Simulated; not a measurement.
**Graphene armchair nanoribbon, H-capped (96 atoms): cost and accuracy of settings**

One fixed geometry of graphene armchair nanoribbon, H-capped (96 atoms) is solved on a ladder of settings. A setting counts as converged where the r.m.s. difference of forces stays under 1 % of the r.m.s. force.

Method: Kohn-Sham DFT, PBE+D3(BJ), PAW (set soft_2), plane waves.

### 1. Set-up

The cell holds 96 atoms: 80 C and 16 H. Cell: a = 17.043 Å, b = 22.958 Å, c = 10.000 Å, α = 90.0°, β = 90.0°, γ = 90.0°. It derives from C (graphene). Graphene (a = 2.46 Å), rectangular cell with x along the armchair direction; strip nominally 12.5 Å wide, 4 periods, edges capped with H, 10 Å of vacuum; not relaxed, displaced by a Gaussian of 0.02 Å. Regions: sheet, 80 atoms (80 C); hydrogen, 16 atoms (16 H). Vacuum lies along b and c. The structure repeats along a.

Before any run, some limits are plain. The main run has no spin polarisation, so any moments at edges, vacancies or dangling bonds can't form in it. Only the Γ point is sampled in the main run, in a cell whose periodic width is 17 Å.

### 2. Plane-wave single point

The first run fixes the reference, at a cutoff of 420 eV.

Input file input.yaml:

```yaml
crystal:
  lattice:
    - [17.04338, 0.0, 0.0]
    - [0.0, 22.95794, 0.0]
    - [0.0, 0.0, 10.0]
  atoms:
    - { symbol: C, position: [0.04174, 0.31312, 0.49847] }
    - { symbol: C, position: [0.08357, 0.25754, 0.50182] }
    - { symbol: C, position: [0.16673, 0.25979, 0.50094] }
    - { symbol: C, position: [0.2072, 0.31032, 0.49937] }
    - { symbol: C, position: [0.04027, 0.41818, 0.50024] }
    - { symbol: C, position: [0.08293, 0.36689, 0.50054] }
    - { symbol: C, position: [0.16842, 0.36524, 0.49991] }
    - { symbol: C, position: [0.20852, 0.41971, 0.49986] }
    - { symbol: C, position: [0.042, 0.52804, 0.50144] }
    - { symbol: C, position: [0.08364, 0.47259, 0.50131] }
    - { symbol: C, position: [0.16753, 0.47296, 0.49816] }
    - { symbol: C, position: [0.2072, 0.52717, 0.50077] }
    - { symbol: C, position: [0.04175, 0.63212, 0.49899] }
    - { symbol: C, position: [0.08272, 0.58029, 0.49847] }
    - { symbol: C, position: [0.16851, 0.58109, 0.4989] }
    - { symbol: C, position: [0.20815, 0.63348, 0.50099] }
    - { symbol: C, position: [0.04219, 0.73991, 0.50094] }
    - { symbol: C, position: [0.08325, 0.68879, 0.49901] }
    - { symbol: C, position: [0.16834, 0.6884, 0.50169] }
    - { symbol: C, position: [0.20857, 0.74084, 0.50113] }
    - { symbol: C, position: [0.29154, 0.31154, 0.49804] }
    - { symbol: C, position: [0.33365, 0.26166, 0.50104] }
    - { symbol: C, position: [0.41612, 0.25945, 0.50382] }
    - { symbol: C, position: [0.45978, 0.31176, 0.50367] }
    - { symbol: C, position: [0.29217, 0.41852, 0.50213] }
    - { symbol: C, position: [0.33339, 0.36463, 0.49656] }
    - { symbol: C, position: [0.41557, 0.3664, 0.50008] }
    - { symbol: C, position: [0.45919, 0.4188, 0.50226] }
    - { symbol: C, position: [0.29083, 0.52664, 0.4964] }
    - { symbol: C, position: [0.33442, 0.47402, 0.49639] }
    - { symbol: C, position: [0.41683, 0.47474, 0.49585] }
    - { symbol: C, position: [0.45845, 0.52702, 0.5011] }
    - { symbol: C, position: [0.29118, 0.63346, 0.49778] }
    - { symbol: C, position: [0.33315, 0.58077, 0.50016] }
    - { symbol: C, position: [0.41686, 0.58108, 0.50221] }
    - { symbol: C, position: [0.45819, 0.63371, 0.50301] }
    - { symbol: C, position: [0.29151, 0.73959, 0.4983] }
    - { symbol: C, position: [0.33372, 0.68719, 0.49822] }
    - { symbol: C, position: [0.41665, 0.68824, 0.50005] }
    - { symbol: C, position: [0.45789, 0.74163, 0.4987] }
    - { symbol: C, position: [0.54294, 0.3121, 0.49865] }
    - { symbol: C, position: [0.58315, 0.25845, 0.49576] }
    - { symbol: C, position: [0.66503, 0.25871, 0.49466] }
    - { symbol: C, position: [0.70843, 0.31193, 0.49979] }
    - { symbol: C, position: [0.54106, 0.42155, 0.50344] }
    - { symbol: C, position: [0.58216, 0.36537, 0.50557] }
    - { symbol: C, position: [0.66607, 0.36573, 0.50322] }
    - { symbol: C, position: [0.70933, 0.42056, 0.49822] }
    - { symbol: C, position: [0.54289, 0.52724, 0.49768] }
    - { symbol: C, position: [0.58528, 0.47338, 0.4997] }
    - { symbol: C, position: [0.66586, 0.47282, 0.49549] }
    - { symbol: C, position: [0.70819, 0.52606, 0.49529] }
    - { symbol: C, position: [0.54142, 0.63418, 0.50323] }
    - { symbol: C, position: [0.58343, 0.57996, 0.49616] }
    - { symbol: C, position: [0.66879, 0.58096, 0.50044] }
    - { symbol: C, position: [0.70753, 0.63259, 0.50368] }
    - { symbol: C, position: [0.53997, 0.74116, 0.5008] }
    - { symbol: C, position: [0.58413, 0.68562, 0.4997] }
    - { symbol: C, position: [0.66693, 0.68815, 0.50142] }
    - { symbol: C, position: [0.70944, 0.74252, 0.50277] }
    - { symbol: C, position: [0.7902, 0.31444, 0.50082] }
    - { symbol: C, position: [0.83247, 0.25867, 0.49771] }
    - { symbol: C, position: [0.91642, 0.25907, 0.50124] }
    - { symbol: C, position: [0.95895, 0.31282, 0.49708] }
    - { symbol: C, position: [0.7927, 0.42065, 0.50252] }
    - { symbol: C, position: [0.83277, 0.36573, 0.49885] }
    - { symbol: C, position: [0.91586, 0.36625, 0.49768] }
    - { symbol: C, position: [0.95755, 0.41939, 0.49763] }
    - { symbol: C, position: [0.79227, 0.52686, 0.49605] }
    - { symbol: C, position: [0.83206, 0.47439, 0.49841] }
    - { symbol: C, position: [0.91454, 0.47238, 0.49915] }
    - { symbol: C, position: [0.95811, 0.52729, 0.50164] }
    - { symbol: C, position: [0.79124, 0.63324, 0.50139] }
    - { symbol: C, position: [0.83363, 0.5803, 0.49997] }
    - { symbol: C, position: [0.91562, 0.5808, 0.50044] }
    - { symbol: C, position: [0.95807, 0.63274, 0.50035] }
    - { symbol: C, position: [0.79077, 0.74166, 0.50072] }
    - { symbol: C, position: [0.83216, 0.68608, 0.49829] }
    [... 12 atom lines left out ...]
    - { symbol: H, position: [0.57387, 0.78159, 0.4979] }
    - { symbol: H, position: [0.67576, 0.78235, 0.49865] }
    - { symbol: H, position: [0.80183, 0.21983, 0.50105] }
    - { symbol: H, position: [0.947, 0.2182, 0.49978] }
    - { symbol: H, position: [0.82186, 0.78114, 0.49949] }
    - { symbol: H, position: [0.9264, 0.78246, 0.50247] }
kpoints:
  mp_grid: { grid: [1, 1, 1] }
hamiltonian:
  xc: pbe
  dispersion: d3bj
scf:
  occupations: { method: fermi_dirac, width: 0.05 }
output:
  forces: true
  populations: intrinsic
  dos:
    method: { smearing: { sigma: 0.08 } }
    de: 0.1
    projected:
      site_lists:
        C: [C]
        H: [H]
        sheet: [0, 1, 2, 3, 4, 5, 6, 7, 8, 9, 10, 11, 12, 13, 14, 15, 16, 17, 18, 19, 20, 21, 22, 23, 24, 25, 26, 27, 28, 29, 30, 31, 32, 33, 34, 35, 36, 37, 38, 39, 40, 41, 42, 43, 44, 45, 46, 47, 48, 49, 50, 51, 52, 53, 54, 55, 56, 57, 58, 59, 60, 61, 62, 63, 64, 65, 66, 67, 68, 69, 70, 71, 72, 73, 74, 75, 76, 77, 78, 79]
        hydrogen: [80, 81, 82, 83, 84, 85, 86, 87, 88, 89, 90, 91, 92, 93, 94, 95]
  eigenvalues: true
  write_density: true
  write_potential: true
  volumetric_format: npy
  elf: true
```

Run with:

```console
dft run input.yaml --threads 8 --pin off --max-ram 15872MiB --backend cpu --events-out ev --progress --plain --runs-dir out
```

Numbers of over 12 decimals in the logs are rounded to 6 here.

Output:

```text
Engine: dft, x86_64-unknown-linux-gnu
Pseudopotentials: kind: paw
Pseudopotential: C, paw, valence charge 4, recommended cutoff 420 eV (normal), C.paw
Pseudopotential: H, paw, valence charge 1, recommended cutoff 420 eV (normal), H.paw
[... 5 lines on functional and potentials left out ...]
Crystal: 96 atoms, lattice volume = 3912.809 Å³
Basis set: ecut = 420 eV, 76457 PW (Γ), exchange–correlation on 240×320×144 points (8 copies of the dense FFT grid, shifted against one another)
Bands: 264, of which v1, the nominal top of the filled ones, is band 168 counted from 1 (167 counted from 0)
Symmetry: 1 space group operations
Space group: P1 (ITA 1), of the structure as read, at distance tolerance 1.6e-4 Å
k-points: 1
[... 5 lines on functional and potentials left out ...]
Initial density: superposition of atomic densities (neutral atoms: chi_scale 0, normalization atom), corrected by the library's trained network
Initial wavefunctions: pseudopotential atomic-orbital guess
Functional: x = pbe(κ = 0.804, μ = 0.219515), c = pbe(β = 0.066725)
SCF iter   1: F=—  HF=-20331.872500 eV  |F-HF|=—  |Δ(HF+E_count)|=         —  Δρ=2.00e-3  dr2=4.88e-1  ethr=1.77e-3  ⟨swp⟩=7.0  Hψ=1211  notcnv=0  defer=75
preconditioner: auto → Resta (q_TF=auto, 1.812 Å⁻¹)  ε∞=1.6  [insulator: Δε(μ)=1.045 eV  Ē_g=14.412 eV  σ=0.050 eV  W_gap=1.00  n_scr=388 (ndim 8)  ℏωp=10.9 eV  f_vac=0.734  D(μ)=0.00/eV (n_scr^D=0)  ε∞_Penn≈1.6  vacuum switching on, ρ_ref=1.5e-2 e/Å³]
SCF iter   2: F=—  HF=-20331.846319 eV  |F-HF|=—  |Δ(HF+E_count)|=   2.62e-2  Δρ=1.81e-3  dr2=3.77e-1  ethr=1.45e-4  ⟨swp⟩=2.0  Hψ=414  notcnv=0  defer=85
SCF iter   3: F=—  HF=-20331.793414 eV  |F-HF|=—  |Δ(HF+E_count)|=   5.29e-2  Δρ=8.55e-4  dr2=5.32e-2  ethr=1.12e-4  ⟨swp⟩=2.0  Hψ=274  notcnv=0  defer=85
SCF iter   4: F=—  HF=-20331.795218 eV  |F-HF|=—  |Δ(HF+E_count)|=   1.80e-3  Δρ=4.46e-4  dr2=2.45e-2  ethr=1.58e-5  ⟨swp⟩=2.0  Hψ=435  notcnv=0  defer=83
SCF iter   5: F=—  HF=-20331.796883 eV  |F-HF|=—  |Δ(HF+E_count)|=   1.67e-3  Δρ=2.06e-4  dr2=4.09e-3  ethr=7.30e-6  ⟨swp⟩=2.0  Hψ=255  notcnv=0  defer=83
SCF iter   6: F=—  HF=-20331.797817 eV  |F-HF|=—  |Δ(HF+E_count)|=   9.34e-4  Δρ=1.00e-4  dr2=2.80e-4  ethr=1.22e-6  ⟨swp⟩=2.0  Hψ=258  notcnv=0  defer=83
SCF iter   7: F=—  HF=-20331.798564 eV  |F-HF|=—  |Δ(HF+E_count)|=   7.47e-4  Δρ=3.36e-5  dr2=4.87e-5  ethr=8.34e-8  ⟨swp⟩=2.0  Hψ=299  notcnv=0  defer=83
SCF iter   8: F=—  HF=-20331.799229 eV  |F-HF|=—  |Δ(HF+E_count)|=   6.65e-4  Δρ=1.18e-5  dr2=1.22e-5  ethr=1.45e-8  ⟨swp⟩=3.0  Hψ=432  notcnv=0  defer=83
SCF iter   9: F=—  HF=-20331.799230 eV  |F-HF|=—  |Δ(HF+E_count)|=   1.36e-6  Δρ=5.04e-6  dr2=7.50e-7  ethr=3.64e-9  ⟨swp⟩=2.0  Hψ=256  notcnv=0  defer=83
SCF iter  10: F=—  HF=-20331.799231 eV  |F-HF|=—  |Δ(HF+E_count)|=   8.86e-7  Δρ=2.52e-6  dr2=1.76e-7  ethr=2.23e-10  ⟨swp⟩=2.0  Hψ=299  notcnv=0  defer=83
SCF iter  11: F=-20331.799232 eV  HF=-20331.799232 eV  |F-HF|=1.36e-7  |Δ(HF+E_count)|=   6.69e-7  Δρ=9.25e-7  dr2=3.41e-8  ethr=2.98e-11  ⟨swp⟩=35.0  Hψ=3451  notcnv=0
SCF 1 converged in 11 iterations: F = -20331.799232 eV  dr2 = 3.41e-8
  greatest PAW one-centre occupation: 0.683 electrons in one spin orbital (limit 2), on the C atom at site 69 (counted from 0), in its partial waves of l = 0
WARN: The output density's exchange-correlation potential varies sharply where the density is thin. Do not read a vacuum level from v_tot or v_xc, or from such a field of the output density. On a cell that repeats whose density bears no net charge and no dipole along the vacuum's axis use v_es (v_loc + v_h of the components); [...]
SCF converged after 11 iterations
Free energy (F): -20331.799232 eV
Harris-Foulkes:  -20331.799232 eV  (|F-HF|=1.36e-7)
Internal energy: -20331.799160 eV  (E = F + TS)
E sigma→0 (E₀):  -20331.799196 eV
Entropy (-TS):   -0.000072 eV (-0.001 meV/atom)
Fermi energy:    -1.882021 eV
--- Per-component energies (eV) ---
  E_band       = -3640.787610
  E_kinetic    = 7484.545831
  E_local      = -98876.052869  (includes V_loc(G=0)·N_el)
  E_nonlocal   = 2215.280795
  E_hartree    = 45511.258734
  E_xc         = -3978.446442
  E_vxc        = -4931.280081  (∫ρ·V_xc dr)
  E_paw        = -7956.890545  (= ΣΔE_a)
  E_vpaw       = -555.788220  (= ΣTr[D̂ρ^β])
  E_aug_tail   = -0.021552  (compensation charges beyond the density's cutoff)
  E_ewald      = 35275.232157
  E_disp       = -6.705268  (pairwise vdW)
  E_smearing   = -0.000072  (= −TS)
  E_closure    = -0.000000  (closes the sum)
  Σ components = -20331.799232   (vs F -20331.799232, Δ=0.00e0)
--- Forces (eV/Å), atoms counted from 1 ---
  atom   1  C      1.08525495    -1.72488324     0.18638757
  atom   2  C      2.04983919     2.97156278    -0.23350461
  atom   3  C     -2.78076096    -3.49566544     0.09533628
  atom   4  C      1.11686201     2.89846772    -0.02298138
  atom   5  C      0.56706905     2.63246912    -0.02231179
  atom   6  C      1.28777188    -2.16215529    -0.16424206
  atom   7  C     -1.65615739     0.22250029     0.03310270
  atom   8  C      1.26592058    -0.88884140     0.06604650
  atom   9  C     -0.31783059    -2.64572657    -0.08695368
  atom  10  C     -0.77327935     0.60454101    -0.17927146
  atom  11  C     -1.24484733     0.34324076     0.37712353
  atom  12  C      1.11403748    -0.52754946    -0.48545935
  atom  13  C     -0.18704734     3.17523638     0.03372898
  atom  14  C      2.26342545     0.06555725     0.17119648
[...]
atom  95  H      0.61120998     1.10695792    -0.01572566
  atom  96  H      0.08479467     0.45282160     0.05688225
  max |Σ_I F_I| component: 4.19e-5 eV/Å
--- Band table (eV) ---
  k-point 0: bands = ["-21.2936", "-20.9483", "-20.8922", "-20.8002", [... 248 levels ...], "4.6030", "4.6097", "4.6574", "4.6645", "4.7630", "4.7658", "4.7868", "4.8405", "4.8650", "4.8748", "4.8926", "4.8958"]
--- intrinsic populations: 96 sites ---
  site symbol       q [e]
     0      C      3.9976
     1      C      4.1903
     2      C      4.1588
[...]
95      H      0.8166
  spilling = 0.000000 (of n_electrons = 336.000000)
```

Elapsed: 15 s, on 8 threads of Intel Xeon 6975P-C (Granite Rapids), shared host; peak memory 3.5 GiB.

The program notes that the exchange-correlation potential is rough where the density is thin.

Read from the output:

* free energy: -20331.7992 eV
* free energy per atom: -211.7896 eV/atom
* SCF cycles: 11
* r.m.s. force component: 1.207 eV/Å
* longest force: 4.845 eV/Å
* Fermi energy: -1.882 eV
* gap (highest filled to lowest empty level): 1.047 eV

The r.m.s. force component of 1.2 eV/Å sets the scale for the differences below.

### 3. K-mesh 2×1×1

A denser mesh tests the sampling of the Brillouin zone.

input.yaml, as its differences from that of step 2:

```diff
@@ -8,3 +8,3 @@
 kpoints:
-  mp_grid: { grid: [1, 1, 1] }
+  mp_grid: { grid: [2, 1, 1] }
 hamiltonian:
@@ -16,5 +16,5 @@
   forces: true
-  populations: intrinsic
+  populations: true
   dos:
-    method: { smearing: { sigma: 0.08 } }
+    method: { smearing: { sigma: 0.15 } }
     de: 0.1
@@ -27,5 +27 @@
   eigenvalues: true
-  write_density: true
-  write_potential: true
-  volumetric_format: npy
-  elf: true
```

Output:

```text
[...]
Crystal: 96 atoms, lattice volume = 3912.809 Å³
Basis set: ecut = 420 eV, 76457 PW (Γ), exchange–correlation on 240×320×144 points (8 copies of the dense FFT grid, shifted against one another)
Bands: 264, of which v1, the nominal top of the filled ones, is band 168 counted from 1 (167 counted from 0)
Symmetry: 1 space group operations
[...]
k-points: 2
[...]
SCF iter   1: F=—  HF=-20332.270013 eV  |F-HF|=—  |Δ(HF+E_count)|=         —  Δρ=2.02e-3  dr2=4.67e-1  ethr=1.77e-3  ⟨swp⟩=7.5  Hψ=2655  notcnv=0  defer=141
[...]
SCF iter  10: F=—  HF=-20332.184559 eV  |F-HF|=—  |Δ(HF+E_count)|=   3.61e-7  Δρ=1.53e-6  dr2=1.00e-7  ethr=2.98e-11  ⟨swp⟩=36.0  Hψ=5292  notcnv=0
SCF iter  11: F=-20332.184559 eV  HF=-20332.184559 eV  |F-HF|=1.79e-8  |Δ(HF+E_count)|=   2.01e-7  Δρ=6.59e-7  dr2=2.33e-8  ethr=2.98e-11  ⟨swp⟩=10.0  Hψ=2166  notcnv=0
SCF 1 converged in 11 iterations: F = -20332.184559 eV  dr2 = 2.33e-8
[...]
SCF converged after 11 iterations
Free energy (F): -20332.184559 eV
[...]
Internal energy: -20332.184523 eV  (E = F + TS)
E sigma→0 (E₀):  -20332.184541 eV
Entropy (-TS):   -0.000036 eV (-0.000 meV/atom)
Fermi energy:    -1.880630 eV
[...]
Σ components = -20332.184559   (vs F -20332.184559, Δ=0.00e0)
--- Forces (eV/Å), atoms counted from 1 ---
  atom   1  C      0.96208482    -1.78093267     0.18627606
  atom   2  C      2.07688586     2.98292994    -0.23412800
  atom   3  C     -2.81100892    -3.49885812     0.09586270
  atom   4  C      1.25899894     2.84455981    -0.02314857
[...]
atom  96  H      0.08530086     0.45300915     0.05795047
  max |Σ_I F_I| component: 1.08e-5 eV/Å
--- Band table (eV) ---
[...]
--- Löwdin populations: 96 sites ---
  site symbol       q [e]
     0      C      3.9543
     1      C      4.1362
     2      C      4.1042
[...]
95      H      0.8009
  spilling = 0.011546 (of n_electrons = 336.000000)
```

The job ended after 27 s (8 threads; peak memory 9.9 GiB; 3.4 min of CPU time).

Forces differ from the reference by 59 meV/Å r.m.s., 4.9 % of their size, over a tolerance of 1 %; the energy by -4.0 meV/atom. It took 27 s and 11 cycles; the reference's time can't be set against it, since the two runs asked for unlike analyses. This is the tighter run, so the reference isn't converged in this setting (nor is this run shown to be).

### 4. Functional RPBE+D3(BJ)

This functional strengthens the gradient correction of exchange, which tends to weaken binding against PBE. Besides, the parameters of the dispersion term change with the functional.

This step: Kohn-Sham DFT, RPBE+D3(BJ), PAW (set soft_2), plane waves.

input.yaml, as its differences from that of step 3:

```diff
@@ -8,5 +8,5 @@
 kpoints:
-  mp_grid: { grid: [2, 1, 1] }
+  mp_grid: { grid: [1, 1, 1] }
 hamiltonian:
-  xc: pbe
+  xc: rpbe
   dispersion: d3bj
@@ -18,3 +18,3 @@
   dos:
-    method: { smearing: { sigma: 0.15 } }
+    method: { smearing: { sigma: 0.1 } }
     de: 0.1
```

Output:

```text
[...]
Crystal: 96 atoms, lattice volume = 3912.809 Å³
Basis set: ecut = 420 eV, 76457 PW (Γ), exchange–correlation on 240×320×144 points (8 copies of the dense FFT grid, shifted against one another)
Bands: 264, of which v1, the nominal top of the filled ones, is band 168 counted from 1 (167 counted from 0)
Symmetry: 1 space group operations
[...]
k-points: 1
[...]
SCF iter   1: F=—  HF=-20461.061826 eV  |F-HF|=—  |Δ(HF+E_count)|=         —  Δρ=2.44e-3  dr2=4.79e-1  ethr=1.77e-3  ⟨swp⟩=7.0  Hψ=1213  notcnv=0  defer=74
[...]
SCF iter  10: F=—  HF=-20460.943013 eV  |F-HF|=—  |Δ(HF+E_count)|=   1.29e-6  Δρ=3.10e-6  dr2=4.32e-7  ethr=3.70e-10  ⟨swp⟩=2.0  Hψ=309  notcnv=0  defer=85
SCF iter  11: F=-20460.943014 eV  HF=-20460.943014 eV  |F-HF|=3.91e-8  |Δ(HF+E_count)|=   5.28e-7  Δρ=9.50e-7  dr2=4.89e-8  ethr=2.98e-11  ⟨swp⟩=31.0  Hψ=2690  notcnv=0
SCF 1 converged in 11 iterations: F = -20460.943014 eV  dr2 = 4.89e-8
[...]
SCF converged after 11 iterations
Free energy (F): -20460.943014 eV
[...]
Internal energy: -20460.942942 eV  (E = F + TS)
E sigma→0 (E₀):  -20460.942978 eV
Entropy (-TS):   -0.000071 eV (-0.001 meV/atom)
Fermi energy:    -1.781502 eV
[...]
Σ components = -20460.943014   (vs F -20460.943014, Δ=0.00e0)
--- Forces (eV/Å), atoms counted from 1 ---
  atom   1  C      1.09696638    -1.76553984     0.18137663
  atom   2  C      1.93699187     2.86593530    -0.22863445
  atom   3  C     -2.70713284    -3.64740531     0.09597856
  atom   4  C      1.13194640     2.93793655    -0.02395248
[...]
atom  96  H      0.10679787     0.41646138     0.05619795
  max |Σ_I F_I| component: 2.21e-5 eV/Å
--- Band table (eV) ---
[...]
--- Löwdin populations: 96 sites ---
  site symbol       q [e]
     0      C      3.9537
     1      C      4.1333
     2      C      4.1004
[...]
95      H      0.8030
  spilling = 0.011714 (of n_electrons = 336.000000)
```

It took 13 s on 8 threads; peak memory 3.5 GiB.

Forces differ from the reference by 45 meV/Å r.m.s., 3.7 % of their size.

[end of part 1 of 3]

[Logs are printed without paths, hosts, clocks, repeated set-up lines and the standing remarks that a program may print on its own settings, such as how far it seeks lower states.]

[Hosts, paths, dates, database ids (printed as entryN), source tags and the programs' standing remarks are cut or masked in the printed files.]
